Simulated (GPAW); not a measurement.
# CrTe2 (2H monolayer): G0W0 with GPAW, start to end

Aim: the G0W0 gap of CrTe2 (2H monolayer) on PBE, step by step.

Calculated with GPAW 26.7.0; PBE and many-body steps on it, plane waves.

## (1) Set-up

The cell holds 3 atoms: 1 Cr and 2 Te. Cell: a = 3.710 Å, b = 3.710 Å, c = 14.600 Å, α = 90.0°, β = 90.0°, γ = 120.0°. Vacuum lies along c.

The start is a generated structure, not a measured one. Spin-orbit coupling is left out unless a step names it.

## (2) Relaxation

This step: GPAW 26.7.0; DFT, PBE, plane waves, PAW.

A relaxation at this level of theory: leftover forces would pass straight into the levels.

Input file run.py:

```python
import json
import numpy as np
from gpaw.mpi import world
from ase import Atoms
from ase.constraints import FixSymmetry
from ase.filters import FrechetCellFilter
from ase.optimize import BFGS
from gpaw import GPAW, PW, FermiDirac

atoms = Atoms(['Cr', 'Te', 'Te'],
    cell=[[3.7103405600, 0.0000000000, 0.0000000000],
      [-1.8551702800, 3.2132491817, 0.0000000000],
      [0.0000000000, 0.0000000000, 14.6000000000]],
    scaled_positions=[[0.3333333333, 0.6666666667, 0.5000000000],
      [0.6666666667, 0.3333333333, 0.6240648877],
      [0.6666666667, 0.3333333333, 0.3759351123]],
    pbc=(True, True, False))
atoms.set_constraint(FixSymmetry(atoms))
atoms.calc = GPAW(mode=PW(550),
    xc='PBE',
    kpts={'size': (9, 9, 1), 'gamma': True},
    occupations=FermiDirac(0.02),
    convergence={'density': 1e-5},
    txt='relax.txt')
steps = []
opt = BFGS(FrechetCellFilter(atoms, mask=[1, 1, 0, 0, 0, 1]), logfile='bfgs.log')
opt.attach(lambda: steps.append([atoms.get_potential_energy(), atoms.cell[:], atoms.positions.copy(), atoms.get_forces()]))
converged = opt.run(fmax=0.03, steps=50)
res = {'converged': bool(converged), 'steps': steps, 'cell': atoms.cell[:], 'frac': atoms.get_scaled_positions()}

if world.rank == 0:
    with open('result.json', 'w') as f:
        json.dump(res, f, default=lambda x: x.tolist())
```

Run with:

```bash
> mpirun -n 4 gpaw python run.py
```

Numbers of over 12 decimals in the logs are rounded to 6 here.

The program printed:

```text
Step     Time          Energy          fmax
BFGS:    0       -15.563483        1.717124
BFGS:    1       -15.708391        1.535470
BFGS:    2       -16.019098        1.199656
[...]
BFGS:    7       -16.117020        0.107877
BFGS:    8       -16.117879        0.022372
```

It took 54 s on 4 MPI ranks of Arm Neoverse V1, shared host; peak memory 0.99 GiB; 3.6 min of CPU time.

Relaxation path:

| step | energy less that of the first step (eV) | largest force (eV/Å) |
| --- | --- | --- |
| 1 | 0.0000 | 1.5660 |
| 2 | -0.1449 | 1.3577 |
| 3 | -0.4556 | 1.1997 |
| 4 | -0.5355 | 0.0000 |
| 5 | -0.5425 | 0.1731 |
| 6 | -0.5456 | 0.2207 |
| 7 | -0.5504 | 0.2085 |
| 8 | -0.5535 | 0.1079 |
| 9 | -0.5544 | 0.0224 |

The atoms that moved most (Å):

| atom | dx | dy | dz | length |
| --- | --- | --- | --- | --- |
| Te3 | 0.000 | 0.000 | 0.106 | 0.106 |
| Te2 | 0.000 | 0.000 | -0.106 | 0.106 |

The relaxed structure:

```cif
data_structure
_symmetry_space_group_name_H-M 'P 1'
_symmetry_Int_Tables_number 1
_cell_length_a 3.4691
_cell_length_b 3.4691
_cell_length_c 14.6000
_cell_angle_alpha 90.000
_cell_angle_beta 90.000
_cell_angle_gamma 120.000
_cell_volume 152.17
loop_
_atom_site_label
_atom_site_type_symbol
_atom_site_fract_x
_atom_site_fract_y
_atom_site_fract_z
_atom_site_occupancy
Cr1 Cr 0.33333 0.66667 0.50000 1
Te2 Te 0.66667 0.33333 0.61678 1
Te3 Te 0.66667 0.33333 0.38322 1
```

## (3) Ground state

The ground-state density comes first.

Input file run.py:

```python
import json
import numpy as np
from gpaw.mpi import world
from ase import Atoms
from gpaw import GPAW, PW, FermiDirac

atoms = Atoms(['Cr', 'Te', 'Te'],
    cell=[[3.4691474756, 0.0000000000, 0.0000000000],
      [-1.7345737378, 3.0043698434, 0.0000000000],
      [0.0000000000, 0.0000000000, 14.6000000000]],
    scaled_positions=[[0.3333333333, 0.6666666667, 0.5000000000],
      [0.6666666667, 0.3333333333, 0.6167760604],
      [0.6666666667, 0.3333333333, 0.3832239396]],
    pbc=(True, True, False))
calc = GPAW(mode=PW(450),
    xc='PBE',
    kpts={'size': (12, 12, 1), 'gamma': True},
    occupations=FermiDirac(0.001),
    nbands=-7,
    convergence={'density': 1e-6, 'bands': -3},
    maxiter=100,
    txt='gs.txt')
atoms.calc = calc
res = {'energy': atoms.get_potential_energy()}
kpts = calc.get_ibz_k_points()
res['kpts'] = kpts
res['eigenvalues'] = [calc.get_eigenvalues(kpt=k) for k in range(len(kpts))]
res['n_electrons'] = calc.get_number_of_electrons()
calc.write('gs.gpw')

if world.rank == 0:
    with open('result.json', 'w') as f:
        json.dump(res, f, default=lambda x: x.tolist())
```

Run with:

```bash
> mpirun -n 4 gpaw python run.py
```

The program printed:

```text
__  _  _
 | _ |_)|_||  |
 |__||  | ||/\| - 26.7.0

Input parameters:
  mode=PW(ecut=450.000000),
  convergence={'density': 1e-06, 'bands': -3},
  kpts=MonkhorstPack(size=(12, 12, 1), gamma=True),
  maxiter=100,
  nbands=-7,
  occupations=Occupations(name='fermi-dirac', width=0.001, fixmagmom=False),
  xc=XC(name='PBE')
  [... matrices ...]
Diagonalizing LCAO Hamiltonian
Converting LCAO to pw mode

           Te

        Cr

           Te

Atoms  # Å, Bohr magnetons
|   | symbol |         x |        y |        z |    initial magnetic moments |
| 0 |     Cr | -0.000000 | 2.002913 | 7.300000 | ( 0.0000,  0.0000,  0.0000) |
| 1 |     Te |  1.734574 | 1.001457 | 9.004930 | ( 0.0000,  0.0000,  0.0000) |
| 2 |     Te |  1.734574 | 1.001457 | 5.595070 | ( 0.0000,  0.0000,  0.0000) |

Unit cell  # Å
| periodic |         x |        y |         z |   lengths |     angles |
|      yes |  3.469147 | 0.000000 |  0.000000 |  3.469147 |  90.000000 |
|      yes | -1.734574 | 3.004370 |  0.000000 |  3.469147 |  90.000000 |
|       no |  0.000000 | 0.000000 | 14.600000 | 14.600000 | 120.000000 |

Number of symmetries: 12
Symmetry operations  # r_c * U_cc + t_c -> r_c
|    | kind |            matrix            |
|  0 |  σ   |  1, 1, 0,  0,-1, 0,  0, 0, 1 |
|  1 |  C2  |  1, 1, 0,  0,-1, 0,  0, 0,-1 |
|  2 |  E   |  1, 0, 0,  0, 1, 0,  0, 0, 1 |
|  3 |  σ   |  1, 0, 0,  0, 1, 0,  0, 0,-1 |
|  4 |  C3  |  0, 1, 0, -1,-1, 0,  0, 0, 1 |
|  5 |  S3  |  0, 1, 0, -1,-1, 0,  0, 0,-1 |
|  6 |  σ   |  0,-1, 0, -1, 0, 0,  0, 0, 1 |
|  7 |  C2  |  0,-1, 0, -1, 0, 0,  0, 0,-1 |
|  8 |  σ   | -1, 0, 0,  1, 1, 0,  0, 0, 1 |
|  9 |  C2  | -1, 0, 0,  1, 1, 0,  0, 0,-1 |
| 10 |  C3  | -1,-1, 0,  1, 0, 0,  0, 0, 1 |
| 11 |  S3  | -1,-1, 0,  1, 0, 0,  0, 0,-1 |

BZ-sampling:
  Number of BZ points: 144
  Number of IBZ points: 19

  Monkhorst-Pack size: [12, 12, 1]
  Monkhorst-Pack shift: [0.041667, 0.041667, 0.0]

K-points  # in reciprocal-cell coordinates
|     |                                coordinates |     weight |
|   0 | ( -0.00000000,  -0.00000000,   0.00000000) | 0.00694444 |
|   1 | (  0.08333333,  -0.00000000,   0.00000000) | 0.04166667 |
|   2 | (  0.16666667,  -0.08333333,   0.00000000) | 0.04166667 |
|   3 | (  0.16666667,  -0.00000000,   0.00000000) | 0.04166667 |
|   4 | (  0.25000000,  -0.08333333,   0.00000000) | 0.08333333 |
|   5 | (  0.25000000,  -0.00000000,   0.00000000) | 0.04166667 |
|   6 | (  0.33333333,  -0.16666667,   0.00000000) | 0.04166667 |
|   7 | (  0.33333333,  -0.08333333,   0.00000000) | 0.08333333 |
|   8 | (  0.33333333,  -0.00000000,   0.00000000) | 0.04166667 |
|   9 | (  0.33333333,   0.33333333,   0.00000000) | 0.01388889 |
| ... |                                            |            |
|  18 | (  0.50000000,   0.50000000,   0.00000000) | 0.02083333 |

Plane wave coefficients: 3336
Cutoff: 450.000000 eV

Spin-components: 1 (collinear spins)
Bands:           16
Projectors:      16
Spin-degeneracy: 2
Datatype:        complex128

  Storage: CPU
  Wave functions: 15_657_216 bytes (3_914_304 per core)
  Projectors: 22_507_248 bytes (5_626_812 per core)
  [... matrices ...]
Parallelization:
  kpt:    4
  domain: 1
  band:   1

Density:
  Valence electrons: 18.0
  Components: 1
  Grid points: [18 18 72]
  Charge: 0.0  # |e|

Potential:
  Grid points: [18 18 72]

species:
  Cr:
    name:    Chromium
    Z:       24.0
    valence: 6
    core:    18
    charge:  0.0  # [|e|]
    compensation charges:
      type: gauss
      rc: 0.35  # [Å]
      lmax: 2
    cutoffs:
      filter: 2.14  # [Å]
      core: 3.04  # [Å]
    projectors
    | kind |    occ | energy [eV] | rcut [Å] |
    |   4s |  1.000 |      -4.007 |    1.164 |
    |   4p |  0.000 |      -0.989 |    1.217 |
    |   3d |  5.000 |      -2.913 |    1.111 |
    |    s |        |      23.205 |    1.164 |
    |    p |        |      26.223 |    1.217 |
    |    d |        |      24.299 |    1.111 |

    Using partial waves for Cr as LCAO basis

  Te:
    name:    Tellurium
    Z:       52.0
    valence: 6
    core:    46
    charge:  0.0  # [|e|]
    compensation charges:
      type: gauss
      rc: 0.36  # [Å]
      lmax: 2
    cutoffs:
      filter: 2.09  # [Å]
      core: 3.17  # [Å]
    projectors
    | kind |    occ | energy [eV] | rcut [Å] |
    |   5s |  2.000 |     -15.089 |    1.180 |
    |   5p |  4.000 |      -5.955 |    1.196 |
    |    s |        |      12.123 |    1.180 |
    |    p |        |      21.256 |    1.196 |
    |    d |        |       0.000 |    1.238 |

    Using partial waves for Te as LCAO basis

Reference energy: -398163.744317  # eV

eigensolver:
  PPCG
  Converge bands: -3
  niter=2

density mixing:
  MSR1-Mixer
  Pratt-step length: 0.05
  Maximum mixing coefficient: 0.75
  Old densities: 10
  SVD Regularization: 0.005
  Good broyden scale: 1.0
  Trust region scale: 1.0
  Backstep threshold: 4.0
  History deletion threshold: 6.0
  Fourier metric: weight=20.0, sigma=0.015

occupation numbers:
  Fermi-Dirac:
    width: 0.0010  # eV

poisson solver:
  ecut: 3600.000000  # eV

xc functional:
  name: PBE with 2 nearest neighbor stencil

Initialization done in: 0.956 s

convergence criteria:
- Maximum integral of absolute [dens]ity change: 1e-06 electrons / valence electron
- Maximum [total energy] change in last 3 cyles: 0.0005 eV / valence electron
- Maximum integral of absolute [eigenst]ate change: 4e-08 eV^2 / valence electron
maximum number of iterations: 100

SCF iterations
|iter     |     time |      energy | eigst |  dens |
|iter:   1|  |  -18.065960 | +0.76 |       |
|iter:   2|  |  -16.985982 | -0.65 | -0.76 |
|iter:   3|  |  -16.274806 | -0.92 | -0.89 |
|iter:   4|  |  -16.146311 | -1.86 | -1.15 |
|iter:   5|  |  -16.112728 | -1.80 | -1.38 |
|iter:   6|  |  -16.106409 | -2.25 | -1.67 |
|iter:   7|  |  -16.103867c| -2.98 | -2.06 |
|iter:   8|  |  -16.103955c| -4.08 | -2.86 |
|iter:   9|  |  -16.103976c| -4.65 | -3.38 |
|iter:  10|  |  -16.103983c| -5.14 | -3.71 |
|iter:  11|  |  -16.103985c| -5.64 | -4.04 |
|iter:  12|  |  -16.103986c| -6.10 | -4.18 |
|iter:  13|  |  -16.103986c| -6.51 | -5.10 |
|iter:  14|  |  -16.103986c| -6.99 | -5.03 |
|iter:  15|  |  -16.103986c| -7.49c| -5.02 |
|iter:  16|  |  -16.103986c| -7.46c| -5.85 |
|iter:  17|  |  -16.103986c| -7.94c| -5.85 |
|iter:  18|  |  -16.103986c| -8.13c| -5.87 |
|iter:  19|  |  -16.103986c| -8.24c| -6.25c|

Converged in 19 steps
SCF loop duration: 8.724 s (0.459 s/step)
Energy contributions relative to reference atoms: (reference = -398163.744317)
  [... matrices ...]
Energy contributions:
  Kinetic:           3.063437
  Coulomb:          -7.465292
  Zero:              0.415080
  External:          0.000000
  Xc:              -12.117211
  Entropy:          -0.000000
  Spinorbit:         0.000000
  ----------------------------
  Free energy:     -16.103986
  Extrapolated:    -16.103986

dipole moment: (4.452039, -2.570477, -0.000334)  # |e|*Ang

Fermi level: 1.140
Eigenvalues  # (at kpt = [-0.000, -0.000, 0.000])
| band index |      eig [eV] | occ [0-2] |
|          0 |       -12.068 |     2.000 |
|          1 |       -11.049 |     2.000 |
|          2 |        -4.119 |     2.000 |
|          3 |        -0.840 |     2.000 |
|          4 |        -0.319 |     2.000 |
|          5 |        -0.319 |     2.000 |
|          6 |         0.270 |     2.000 |
|          7 |         0.270 |     2.000 |
|          8 |         0.628 |     2.000 |
|          9 |         4.057 |     0.000 |
|         10 |         4.057 |     0.000 |
|         11 |         4.059 |     0.000 |
|         12 |         4.059 |     0.000 |
|         13 |         4.812 |     0.000 |
|         14 |         5.792 |     0.000 |
|         15 |         6.936 |     0.000 |

Gap: 0.527 eV
Transition (v -> c):
  (s=0, k=9, n=8, [0.33, 0.33, 0.00]) -> (s=0, k=9, n=9, [0.33, 0.33, 0.00])
No difference between direct/indirect transitions
vacuum-level: 5.737  # V
# Writing to gs.gpw (mode='')
  [... matrices ...]
```

Run time: 11 s. Hardware: 4 MPI ranks; peak memory 0.72 GiB; 45 s of CPU time.

This step gave:

```yaml
total_energy: -16.10 eV
gap: 0.5275 eV
k_of_the_valence_top: 0.3333, 0.3333, 0
k_of_the_conduction_bottom: 0.3333, 0.3333, 0
least_direct_gap: 0.5275 eV
```

The gap is direct, at (0.333, 0.333, 0.000).

## (4) Empty states on the mesh, 12×12×1 mesh, 257 bands

The sums over transitions need many empty states on a uniform mesh; this step solves for them.

Input file run.py:

```python
import json
import numpy as np
from gpaw.mpi import world
from gpaw import GPAW

calc = GPAW('gs.gpw').fixed_density(kpts={'size': (12, 12, 1), 'gamma': True},
    parallel={'domain': 1, 'band': 1},
    txt='nscf.txt')
calc.diagonalize_full_hamiltonian(nbands=257)
calc.write('full.gpw', mode='all')
res = {}
kpts = calc.get_ibz_k_points()
res['kpts'] = kpts
res['eigenvalues'] = [calc.get_eigenvalues(kpt=k) for k in range(len(kpts))]
res['n_electrons'] = calc.get_number_of_electrons()

if world.rank == 0:
    with open('result.json', 'w') as f:
        json.dump(res, f, default=lambda x: x.tolist())
```

Run with:

```bash
> mpirun -n 4 gpaw python run.py
```

The program printed:

```text
Diagonalizing LCAO Hamiltonian
Converting LCAO to pw mode
convergence criteria:
- Maximum integral of absolute [eigenst]ate change: 4e-08 eV^2 / valence electron
maximum number of iterations: 100

SCF iterations
|iter     |     time |      energy | eigst |  dens |
|iter:   1|  |             | +0.29 |       |
|iter:   2|  |             | -1.31 |       |
|iter:   3|  |             | -2.31 |       |
[...]
|iter:  14|  |             | -7.22 |       |
|iter:  15|  |             | -7.38 |       |
|iter:  16|  |             | -7.64c|       |
SCF steps: 16
  __  _  _
 | _ |_)|_||  |
 |__||  | ||/\| - 26.7.0

Input parameters:
  mode=PW(ecut=450.000000),
  convergence={'density': 1e-06, 'bands': -3},
  gpts=array([18, 18, 72]),
  kpts=MonkhorstPack(size=(12, 12, 1), gamma=True),
  maxiter=100,
  nbands=16,
  occupations=Occupations(name='fermi-dirac', width=0.001, fixmagmom=False),
  parallel={'domain': 1, 'band': 1},
  xc=XC(name='PBE')
Matrix size: 3276x3276
# Writing to full.gpw (mode='all')
  [... matrices ...]

timing:  # [seconds]
  Total: 188.459  # ━━━━━━━━━━━━━━━━━━━━━━━━━━━━━━━━━━━━━━━━━━━━━━━━━━━━━━━━━
```

It took 3.3 min on 4 MPI ranks; peak memory 4.3 GiB; 13 min of CPU time.

Numbers from this step:

| Item | Value |
| --- | --- |
| gap | 0.5275 eV |
| k of the valence top | 0.3333, 0.3333, 0 |
| k of the conduction bottom | 0.3333, 0.3333, 0 |
| least direct gap | 0.5275 eV |
| k points computed | 19 |
| lowest point of the top converged band, above the valence top | 73.3559 eV |

On this mesh the gap is 0.527 eV.

[end of part 1 of 2]

[Paths, hosts, dates, memory and timing lines, banners, echoed tables and standing remarks are left out of the program output.]

[Logs are printed without paths, hosts, clocks, repeated set-up lines and the standing remarks that a program may print on its own settings, such as how far it seeks lower states.]

[Runs of the session that timed out or met a known fault of the program may be left out.]

[Hosts, paths, dates, database ids (printed as entryN), source tags and the programs' standing remarks are cut or masked in the printed files.]
